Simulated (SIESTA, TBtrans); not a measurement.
# 19 atomic layers of Ge(001) between NiSi2(001) leads (relaxed at zero bias, lead layers held): electron transport, part 2 of 3

Aim: how much does the transmission of 19 atomic layers of Ge(001) between NiSi2(001) leads (relaxed at zero bias, lead layers held) hang on the level of theory, and what does each level cost? The current runs along the third cell vector; the first and last atoms are layers of the leads.

SIESTA 5.4.2 and TBtrans 5.4.2; PBE, numerical atomic orbitals (DZP), PseudoDojo norm-conserving files converted to PSML; other levels are named step by step (the session's first sound run).

So far. Step 2 (Relaxing the channel): The path lists 9 of the run's 10 geometries; the energy of the last one is missing from the table. From the first geometry to the last the energy changes by -0.546 eV. Step 3 (The electrode): SIESTA lists orbital radii in bohr. The longest on the lead's atoms, 6.84 bohr, is 3.62 Å, so two such orbitals overlap up to 7.24 Å; the nearest atoms of layers two apart are 12.39 Å apart.

### Step 4. The junction at zero bias, case PBE, DZP, periodic

This step: PBE, numerical atomic orbitals (DZP), PseudoDojo norm-conserving files converted to PSML; periodic run of the junction (SIESTA 5.4.2).

System of this step: 19 atomic layers of Ge(001) between NiSi2(001) leads as built, then relaxed. The cell holds 57 atoms: 12 Ni, 26 Si and 19 Ge. Its edges and angles: a = 3.847 Å, b = 3.847 Å, c = 62.776 Å, α = 90.0°, β = 90.0°, γ = 90.0°. Regions: left electrode layer, 12 atoms (4 Ni and 8 Si); scattering region, 33 atoms (4 Ni, 10 Si and 19 Ge); right electrode layer, 12 atoms (4 Ni and 8 Si). The structure's axis is c.

The junction runs as a periodic cell, and its Hamiltonian is saved for the transmission.

Input file DEV.fdf:

```
SystemLabel DEV
NumberOfAtoms 57
NumberOfSpecies 3
%block ChemicalSpeciesLabel
  1 28 Ni
  2 14 Si
  3 32 Ge
%endblock ChemicalSpeciesLabel
LatticeConstant 1.0 Ang
%block LatticeVectors
  3.846661 0.000000 0.000000
  0.000000 3.846661 0.000000
  0.000000 0.000000 62.776000
%endblock LatticeVectors
AtomicCoordinatesFormat Ang
%block AtomicCoordinatesAndAtomicSpecies
  0.000000 0.000000 0.680000 1
  1.923330 0.000000 2.040000 2
  0.000000 1.923330 2.040000 2
  1.923330 1.923330 3.400000 1
  1.923330 0.000000 4.760000 2
  0.000000 1.923330 4.760000 2
  0.000000 0.000000 6.120000 1
  1.923330 0.000000 7.480000 2
  0.000000 1.923330 7.480000 2
  1.923330 1.923330 8.840000 1
  1.923330 0.000000 10.200000 2
  0.000000 1.923330 10.200000 2
  -0.000000 -0.000000 11.527807 1
  1.923330 -0.000000 12.852620 2
  -0.000000 1.923330 12.855779 2
  1.923330 1.923331 14.192864 1
  1.923330 0.000000 15.417359 2
  -0.000000 1.923330 15.583188 2
  -0.000001 -0.000000 17.112598 3
  1.923330 -0.000000 18.768014 3
  1.923330 1.923330 20.270106 3
  -0.000000 1.923330 21.761913 3
  -0.000000 -0.000000 23.228834 3
  1.923330 -0.000000 24.703500 3
  1.923330 1.923330 26.178451 3
  -0.000001 1.923329 27.677139 3
  -0.000000 -0.000001 29.188272 3
  1.923330 -0.000000 30.703080 3
  1.923330 1.923330 32.217847 3
  -0.000000 1.923330 33.729693 3
  -0.000000 -0.000000 35.229905 3
  1.923330 -0.000000 36.708186 3
  1.923330 1.923330 38.183119 3
  -0.000000 1.923330 39.650565 3
  -0.000000 -0.000000 41.142271 3
  1.923330 -0.000000 42.645000 3
  1.923331 1.923330 44.299685 3
  1.923330 -0.000000 45.995467 2
  0.000000 1.923330 45.831022 2
  -0.000000 -0.000000 47.223224 1
  1.923330 -0.000000 48.570451 2
  -0.000000 1.923330 48.566415 2
  1.923330 1.923330 49.904027 1
  1.923330 -0.000000 51.243676 2
  -0.000000 1.923330 51.239514 2
  0.000000 0.000000 52.576000 1
  1.923330 0.000000 53.936000 2
  0.000000 1.923330 53.936000 2
  1.923330 1.923330 55.296000 1
  1.923330 0.000000 56.656000 2
  0.000000 1.923330 56.656000 2
  0.000000 0.000000 58.016000 1
  1.923330 0.000000 59.376000 2
  0.000000 1.923330 59.376000 2
  1.923330 1.923330 60.736000 1
  1.923330 0.000000 62.096000 2
  0.000000 1.923330 62.096000 2
%endblock AtomicCoordinatesAndAtomicSpecies
XC.Functional GGA
XC.Authors PBE
PAO.BasisSize DZP
PAO.EnergyShift 0.01 Ry
PAO.SplitNorm 0.15
Mesh.Cutoff 300 Ry
ElectronicTemperature 300 K
Spin non-polarized
MaxSCFIterations 200
SCF.MustConverge true
SCF.DM.Tolerance 0.0001
SCF.H.Tolerance 0.001 eV
SCF.Mixer.Method Pulay
SCF.Mixer.Weight 0.05
SCF.Mixer.History 10
WriteMullikenPop 1
%block kgrid.MonkhorstPack
  6 0 0 0.0
  0 6 0 0.0
  0 0 2 0.0
%endblock kgrid.MonkhorstPack
%block TS.Elecs
  Left
  Right
%endblock TS.Elecs
%block TS.Elec.Left
  HS ELEC.TSHS
  DM-init bulk
  chemical-potential Left
  semi-inf-direction -A3
  electrode-position 1
  bulk true
  Eta 0.0001 eV
  Out-of-core false
  tbt.Out-of-core false
%endblock TS.Elec.Left
%block TS.Elec.Right
  HS ELEC.TSHS
  DM-init bulk
  chemical-potential Right
  semi-inf-direction +A3
  electrode-position end -1
  bulk true
  Eta 0.0001 eV
  Out-of-core false
  tbt.Out-of-core false
%endblock TS.Elec.Right
%block TS.ChemPots
  Left
  Right
%endblock TS.ChemPots
%block TS.ChemPot.Left
  mu V/2
  contour.eq
    begin
      C-Left
      T-Left
    end
%endblock TS.ChemPot.Left
%block TS.Contour.C-Left
  part circle
  from -130.0 eV + V/2 to -10 kT + V/2
  points 40
  method g-legendre
%endblock TS.Contour.C-Left
%block TS.Contour.T-Left
  part tail
  from prev to inf
  points 10
  method g-fermi
%endblock TS.Contour.T-Left
%block TS.ChemPot.Right
  mu -V/2
  contour.eq
    begin
      C-Right
      T-Right
    end
%endblock TS.ChemPot.Right
%block TS.Contour.C-Right
  part circle
  from -130.0 eV - V/2 to -10 kT - V/2
  points 40
  method g-legendre
%endblock TS.Contour.C-Right
%block TS.Contour.T-Right
  part tail
  from prev to inf
  points 10
  method g-fermi
%endblock TS.Contour.T-Right
TS.Elecs.Neglect.Principal true
TS.Contours.Eq.Pole 2.5 eV
%block TS.Contours.nEq
  neq
%endblock TS.Contours.nEq
%block TS.Contour.nEq.neq
  part line
  from -|V|/2 - 5 kT to |V|/2 + 5 kT
  delta 0.02 eV
  method mid-rule
%endblock TS.Contour.nEq.neq
SaveElectrostaticPotential true
DM.UseSaveDM true
SolutionMethod diagon
TS.HS.Save true
```

On the command line:

```bash
OMP_NUM_THREADS=1 mpirun -n 4 siesta DEV.fdf > periodic.scf0.out
```

The log of the run:

```text
[set-up: chosen lines alone; mixer, timer, moment and ruler lines and repeats of a warning are left out throughout]
                           *  WELCOME TO SIESTA  *
reinit: Reading from file DEV.fdf
reinit: System Label: DEV
Semicore shell(s) with  8 electrons included in the valence for Ni
Semicore shell(s) with 10 electrons included in the valence for Ge
# WARNING: This information might be incomplete!
siesta: System type = bulk
initatomlists: Number of atoms, orbitals, and projectors:     57   908  1026
redata: Spin configuration                          = none
redata: Mesh Cutoff                                 =   300.0000 Ry
redata: Max. number of SCF Iter                     =      200
Total number of electrons:   586.000000
siesta: k-grid: Number of k-points = 46
Attempting to read DM from file... Failed...
InitMesh: MESH = 48 x 48 x 720 = 1658880
InitMesh: Mesh cutoff (required, used) =   300.000   363.563 Ry
[...]
iscf     Eharris(eV)        E_KS(eV)     FreeEng(eV)     dDmax    Ef(eV) dHmax(eV)
   scf:    1  -101889.847437  -103302.750997  -103302.784424  1.608097 -2.566174159.464640
   scf:    2   148623.533657   -22370.261846   -22370.310642  1.239412 -4.536299**********
   scf:    3   -99253.269157  -103726.978066  -103727.016773  1.465659 -3.100761117.138370
   scf:    4  -103871.928427  -103824.948582  -103824.978732  0.102935 -2.987456 65.957133
   scf:    5  -103649.880860  -103802.714855  -103802.751117  0.108896 -3.187964101.091835
   scf:    6  -103908.172703  -103913.664081  -103913.707542  0.108940 -3.316693 19.060780
   scf:    7  -103915.238455  -103924.040304  -103924.079525  0.070214 -3.529062 23.184095
   scf:    8  -103927.946703  -103927.131488  -103927.171293  0.019215 -3.555719 17.981397
   scf:    9  -103928.975846  -103928.317222  -103928.358271  0.011922 -3.558906 15.496290
   scf:   10  -103928.452751  -103929.289125  -103929.327793  0.020872 -3.556578 13.149277
   scf:   11  -103929.465867  -103930.877707  -103930.917375  0.022843 -3.558051  3.906954
   scf:   12  -103925.007643  -103929.532238  -103929.571208  0.025733 -3.553674 12.021109
   scf:   13  -103928.816601  -103930.999732  -103931.039045  0.025825 -3.567366  6.312064
   scf:   14  -103931.377633  -103931.380787  -103931.420055  0.007540 -3.571856  1.171372
   scf:   15  -103931.617451  -103931.524783  -103931.563480  0.031525 -3.592444  1.148989
   scf:   16  -103931.563134  -103931.551089  -103931.589785  0.007310 -3.597468  0.243284
   scf:   17  -103931.562317  -103931.557613  -103931.596101  0.005206 -3.600396  0.253730
   scf:   18  -103931.562846  -103931.560638  -103931.598961  0.002253 -3.601289  0.124987
   scf:   19  -103931.563596  -103931.562330  -103931.600589  0.001935 -3.600851  0.090093
   scf:   20  -103931.563199  -103931.562839  -103931.601090  0.001190 -3.600203  0.065086
   scf:   21  -103931.563412  -103931.563179  -103931.601432  0.000821 -3.599193  0.035299
   scf:   22  -103931.563390  -103931.563299  -103931.601551  0.000548 -3.598570  0.027217
   scf:   23  -103931.563401  -103931.563356  -103931.601616  0.000272 -3.597936  0.025338
   scf:   24  -103931.563451  -103931.563409  -103931.601684  0.000388 -3.596954  0.013811
   scf:   25  -103931.563414  -103931.563415  -103931.601705  0.000209 -3.596410  0.015046
   scf:   26  -103931.563423  -103931.563422  -103931.601721  0.000233 -3.595855  0.007999
   scf:   27  -103931.563407  -103931.563415  -103931.601727  0.000118 -3.595528  0.005019
   scf:   28  -103931.563413  -103931.563414  -103931.601728  0.000060 -3.595347  0.004332
   scf:   29  -103931.563417  -103931.563416  -103931.601734  0.000133 -3.595228  0.004307
   scf:   30  -103931.563413  -103931.563415  -103931.601737  0.000120 -3.594947  0.002400
   scf:   31  -103931.563410  -103931.563413  -103931.601738  0.000102 -3.594689  0.002660
   scf:   32  -103931.563418  -103931.563415  -103931.601740  0.000061 -3.594723  0.002024
   scf:   33  -103931.563411  -103931.563413  -103931.601740  0.000074 -3.594579  0.001557
   scf:   34  -103931.563415  -103931.563414  -103931.601740  0.000026 -3.594627  0.002009
   scf:   35  -103931.563412  -103931.563413  -103931.601740  0.000029 -3.594553  0.000712
SCF Convergence by DM+H criterion
max |DM_out - DM_in|         :     0.0000285494
max |H_out - H_in|      (eV) :     0.0007123765
SCF cycle converged after 35 iterations
[...]
siesta: E_KS(eV) =          -103931.5634
[...]
Max    0.776640    constrained
[...]
siesta: Final energy (eV):
siesta:  Band Struct. =  -15559.877635
siesta:       Kinetic =   61664.853731
siesta:       Hartree =   39241.961263
siesta:         Edftu =       0.000000
siesta:       Eso     =       0.000000
siesta:    Ext. field =       0.000000
siesta:         Exch. =  -18320.038283
siesta:         Corr. =   -1104.368941
siesta:     Bulk bias =       0.000000
siesta:   Exch.-corr. =  -19424.407224
siesta:  Ion-electron = -139719.944953
siesta:       Ion-ion =  -45694.026231
siesta:       Ekinion =       0.000000
siesta: D3 dispersion =       0.000000
siesta:         Total = -103931.563413
siesta:         Fermi =      -3.594553
[...]
WARNING: BASIS_ENTHALPY and BASIS_HARRIS_ENTHALPY files are deprecated. They will be removed in future releases.
[...]
Job completed
Job completed
```

The job ended after 25 min (4 MPI ranks of Arm Neoverse V2, shared host; peak memory 2.1 GiB).

Numbers from this step:

```yaml
free_energy: -103931.6017 eV
fermi_energy: -3.595 eV
orbitals: 908
lead_step: -0.01834 eV
```

This run is periodic; the leads' self-energies come in only at the next step. Counted from each run's Fermi level, the end layer's on-site energies lie 0.018 eV from those of the bulk electrode, a small step on average. The largest force on an atom between the electrode layers is 0.78 eV/Å.

### Step 5. Transmission at zero bias, case PBE, DZP, periodic

This step: PBE, numerical atomic orbitals (DZP), PseudoDojo norm-conserving files converted to PSML; Hamiltonian of the periodic cell between leads' self-energies (TBtrans 5.4.2).

With the Hamiltonian fixed, the transmission follows on an energy grid along the real axis; no further self-consistency is needed.

Input file TBT.fdf:

```
TS.Voltage 0 eV
TBT.HS DEV.TSHS
%block TBT.k
  8 0 0 0.0
  0 8 0 0.0
  0 0 1 0.0
%endblock TBT.k
%block TBT.Contour.line
  from -1.02 eV to 1.02 eV
  delta 0.04 eV
  method mid-rule
%endblock TBT.Contour.line
TBT.T.Bulk true
TBT.DOS.Gf true
TBT.T.Eig 3
TBT.Elecs.Eta 0.0001 eV
%include DEV.fdf
```

On the command line:

```bash
OMP_NUM_THREADS=1 mpirun -n 4 tbtrans TBT.fdf > periodic.tbt0.out
```

The log of the run:

```text
[set-up: chosen lines alone; mixer, timer, moment and ruler lines and repeats of a warning are left out throughout]
                           *  WELCOME TO TBtrans  *
reinit: Reading from file TBT.fdf
reinit: System Label: DEV
tbt: Number of transport k-points = 34
tbt: Electronic temperature (reference)             =  300.0000 K
tbt: No applied bias
tbt:           >> Electrodes <<
tbt: >> Left
tbt:   Chemical shift                               =    0.000000 eV
tbt:   Electronic temperature                       =  300.000000 K
tbt:   Electrode self-energy imaginary Eta          =  0.1000E-03 eV
tbt: >> Right
tbt:   Chemical shift                               =    0.000000 eV
tbt:   Electronic temperature                       =  300.000000 K
tbt:   Electrode self-energy imaginary Eta          =  0.1000E-03 eV
ts:              >> TBtrans contour <<
 Left principal cell is perfect!
 Right principal cell is perfect!
Region (33): [A]-device
  [ 13 -- 45 ]
  [ 1 -- 12 ]
  [ 13 -- 19 ]
  [ 46 -- 57 ]
  [ 38 -- 45 ]
Region (7): [TRI] device region
tbt: [memory] sum of electrode and sparse: 30.831 MB
tbt: Estimated file size of DEV.TBT.nc: 6.056 MB
[...]
Currents (ensure entire Fermi function window):
Left -> Right, V [V] / I [A]:  0.00000     V /  0.00000     A
Left -> Right, V [V] / P [W]:  0.00000     V /  0.00000     W
```

Run time: 3.1 min. Hardware: 4 MPI ranks; peak memory 0.32 GiB.

This step gave:

```
transmission at the Fermi level : 0.09645
open channels of the lead       : 0.8278
conductance                     : 0.08121 G₀
conductance per area            : 4.25e13 S/m²
```

One spin. The transmission by energy, zero at the Fermi level:

```csv
energy (eV),transmission
-1.000,0.304
-0.920,0.319
-0.800,0.188
-0.720,0.134
-0.680,0.177
-0.600,0.136
-0.560,0.166
-0.520,0.161
-0.440,0.136
-0.320,0.0683
-0.240,0.0654
-0.160,0.100
-0.040,0.0876
0.000,0.0965
0.040,0.0737
0.160,0.0160
0.240,0.00890
0.320,0.0350
0.440,0.0413
0.520,0.0235
0.600,0.0580
0.720,0.113
0.800,0.187
0.840,0.216
0.920,0.123
1.000,0.248
```

At the mean Fermi level; k in fractions of b1, b2. Transmission by k:

```csv
k1,k2,weight,t
-0.375,0,0.03125,2.42e-11
-0.25,0,0.03125,0.005865
-0.125,0,0.03125,0.9524
0,0,0.01562,2.017
0.5,0,0.01562,4.99e-10
-0.375,0.125,0.03125,2.44e-12
-0.25,0.125,0.03125,1.51e-8
-0.125,0.125,0.03125,0.0184
0,0.125,0.03125,0.9643
0.125,0.125,0.03125,0.0184
0.25,0.125,0.03125,1.51e-8
0.375,0.125,0.03125,2.44e-12
0.5,0.125,0.03125,1.39e-13
-0.375,0.25,0.03125,8.15e-6
-0.25,0.25,0.03125,1.82e-6
-0.125,0.25,0.03125,1.33e-8
0,0.25,0.03125,0.005783
0.125,0.25,0.03125,1.33e-8
0.25,0.25,0.03125,1.82e-6
0.375,0.25,0.03125,8.15e-6
0.5,0.25,0.03125,1.24e-11
-0.375,0.375,0.03125,0.05623
-0.25,0.375,0.03125,7.69e-6
-0.125,0.375,0.03125,1.21e-12
0,0.375,0.03125,2.32e-11
0.125,0.375,0.03125,1.21e-12
0.25,0.375,0.03125,7.69e-6
0.375,0.375,0.03125,0.05623
0.5,0.375,0.03125,2.57e-4
-0.375,0.5,0.03125,2.24e-4
-0.25,0.5,0.03125,4.80e-12
-0.125,0.5,0.03125,1.29e-13
0,0.5,0.01562,1.01e-10
0.5,0.5,0.01562,8.77e-5
```

Mulliken DOS an atom, one spin over height of the atomic layer and energy from the Fermi level.

Values in states/eV, 12 rows by 16 columns, each cell a mean:
```
0.23 0.22 0.22 0.13 0.10 0.10 0.11 0.12 0.12 0.11 0.10 0.11 0.21 0.26 0.25 0.25
0.14 0.13 0.13 0.11 0.09 0.10 0.11 0.13 0.11 0.10 0.07 0.08 0.12 0.12 0.13 0.14
0.15 0.18 0.15 0.07 0.04 0.03 0.02 0.02 0.02 0.02 0.03 0.05 0.13 0.22 0.18 0.16
0.18 0.17 0.14 0.09 0.04 0.02 0.02 0.01 0.01 0.02 0.03 0.04 0.09 0.11 0.12 0.14
0.18 0.15 0.13 0.08 0.04 0.02 0.01 0.01 0.01 0.02 0.03 0.05 0.13 0.15 0.15 0.18
0.12 0.13 0.11 0.07 0.03 0.02 0.02 0.02 0.02 0.02 0.03 0.05 0.14 0.17 0.16 0.13
0.17 0.14 0.09 0.07 0.04 0.03 0.04 0.04 0.04 0.04 0.04 0.05 0.14 0.16 0.18 0.18
0.15 0.17 0.11 0.05 0.03 0.02 0.03 0.03 0.03 0.03 0.03 0.03 0.08 0.14 0.13 0.13
0.12 0.11 0.07 0.05 0.04 0.03 0.03 0.02 0.02 0.03 0.04 0.04 0.07 0.08 0.08 0.08
0.18 0.13 0.07 0.08 0.09 0.10 0.12 0.14 0.13 0.11 0.11 0.09 0.09 0.08 0.06 0.06
0.07 0.08 0.08 0.10 0.08 0.07 0.07 0.07 0.07 0.06 0.08 0.10 0.09 0.08 0.06 0.06
0.08 0.08 0.08 0.08 0.07 0.08 0.08 0.09 0.09 0.07 0.08 0.08 0.08 0.07 0.07 0.07
```
Columns: height of the atomic layer (Å) from 11.5 to 51.2 (not evenly spaced); rows upwards: energy from the Fermi level (eV) from -1 to 1.

One spin. The open channels of the lead by energy, zero at the Fermi level:

```csv
energy (eV),open channels of the lead
-1.000,1.30
-0.920,0.921
-0.800,0.797
-0.720,0.797
-0.600,0.797
-0.520,0.734
-0.440,0.905
-0.320,1.08
-0.240,1.20
-0.160,1.39
-0.040,1.08
0.000,0.828
0.040,0.828
0.160,1.08
0.240,1.39
0.320,1.33
0.440,1.33
0.520,1.33
0.600,1.76
0.720,1.64
0.800,1.89
0.920,2.08
1.000,2.20
```

One spin; device region. The density of states, device by energy, zero at the Fermi level; read off at these points:

```csv
energy (eV),"density of states, device (states/eV)"
-1.000,2.54
-0.960,2.37
-0.880,2.48
-0.840,3.44
-0.800,2.13
-0.720,1.84
-0.680,4.13
-0.640,1.65
-0.560,5.42
-0.520,3.88
-0.440,2.05
-0.400,1.86
-0.360,1.85
-0.280,3.87
-0.240,2.28
-0.200,2.47
-0.120,2.40
-0.080,2.20
-0.040,2.04
0.000,7.95
0.040,2.39
0.080,1.76
0.120,1.79
0.200,2.48
0.240,3.09
0.280,3.40
0.360,2.85
0.400,3.88
0.440,2.39
0.520,2.08
0.560,6.26
0.640,2.71
0.680,2.67
0.720,2.98
0.800,4.98
0.840,5.10
0.880,7.78
0.960,5.49
1.000,5.64
```

The eigenchannel transmission by energy, zero at the Fermi level:

```csv
energy (eV),channel 1,channel 2,channel 3
-1.000,0.160,0.110,0.0336
-0.920,0.191,0.107,0.0210
-0.880,0.190,0.0825,0.0170
-0.800,0.133,0.0410,0.0134
-0.720,0.100,0.0242,0.00896
-0.640,0.101,0.0209,0.00589
-0.600,0.111,0.0206,0.00483
-0.520,0.139,0.0202,0.00261
-0.440,0.105,0.0287,0.00258
-0.360,0.0661,0.0108,0.00209
-0.320,0.0568,0.00958,0.00195
-0.240,0.0554,0.00820,0.00178
-0.160,0.0898,0.00855,0.00178
-0.120,0.0563,0.00923,0.00174
-0.040,0.0730,0.0129,0.00169
0.000,0.0791,0.0156,0.00171
0.040,0.0544,0.0175,0.00176
0.120,0.0170,0.00713,0.00194
0.160,0.00979,0.00410,0.00207
0.240,0.00584,0.00162,0.00144
0.320,0.0331,0.00117,7.4e-4
0.360,0.0509,0.00106,5.8e-4
0.440,0.0403,6.3e-4,4.2e-4
0.520,0.0229,3.9e-4,1.8e-4
0.600,0.0575,3.3e-4,1.0e-4
0.640,0.0815,3.5e-4,8.7e-5
0.720,0.112,5.6e-4,6.4e-5
0.800,0.185,0.00179,4.9e-5
0.880,0.170,0.00924,8.6e-5
0.920,0.116,0.00699,7.9e-5
1.000,0.244,0.00400,6.8e-5
```

The conductance is 0.0812 G0. That is a thermal mean; T at the Fermi level itself gives 0.0965 G0, and T(E) is not smooth near it. The largest eigenchannels at the Fermi level pass 0.079, 0.016 and 0.0017 (means over the transverse mesh). By hand: With G0 = 2e²/h = 77.48 µS, G = 0.0812 × 77.48 µS = 6.29 µS, a resistance of 159 kΩ a cell. Per area that is a resistance of 0.0235 Ω µm², or 21.5 fΩ m² once the contact resistance of the lead's 0.9326 channels (thermal mean) is taken off.

(Part 2 of 3 ends here.)

[Logs are printed without paths, hosts, clocks, repeated set-up lines and the standing remarks that a program may print on its own settings, such as how far it seeks lower states.]

[Hosts, paths, dates, database ids (printed as entryN), source tags and the programs' standing remarks are cut or masked in the printed files.]

[The hand estimate by Mott's formula is printed only where it lies within 25 % of the full integral.]
